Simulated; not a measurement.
```json
{"subject": "Au2S (model cell, started as antifluorite): the cell at rest", "lattice_ang": [[-0.0, 3.1085, 3.1085], [3.1085, -0.0, 3.1085], [3.1085, 3.1085, -0.0]], "atoms": [["S", 0.0, 0.0, 1.0], ["Au", 0.25, 0.25, 0.25], ["Au", 0.75, 0.75, 0.75]], "method": "DFT PBE, scalar-relativistic, plane waves, PAW", "program": "unnamed code", "settings_of_one_run": "cutoff 420 eV, 12×12×12 k-mesh, Methfessel-Paxton occupations, smearing width 0.15 eV", "cost": "4 runs, 13 s in all on 4 threads of Arm Neoverse V1, shared host (the runs of this entry)", "notes": "The structure was built from a prototype and need not be the compound’s stable phase. Spin-orbit coupling is left out, which can matter for the heavy elements here. The starting cell was built on a prototype and not taken from a measurement, so the phase need not exist.", "results": {"space_group_after_relaxation_within_0p01_a": "Fm-3m", "lattice_constant_a": "6.217 Å", "lattice_constant_b": "6.217 Å", "lattice_constant_c": "6.217 Å", "volume_per_atom": "20.0 Å³"}}
```

[Logs are printed without paths, hosts, clocks, repeated set-up lines and the standing remarks that a program may print on its own settings, such as how far it seeks lower states.]

[Hosts, paths, dates, database ids (printed as entryN), source tags and the programs' standing remarks are cut or masked in the printed files.]
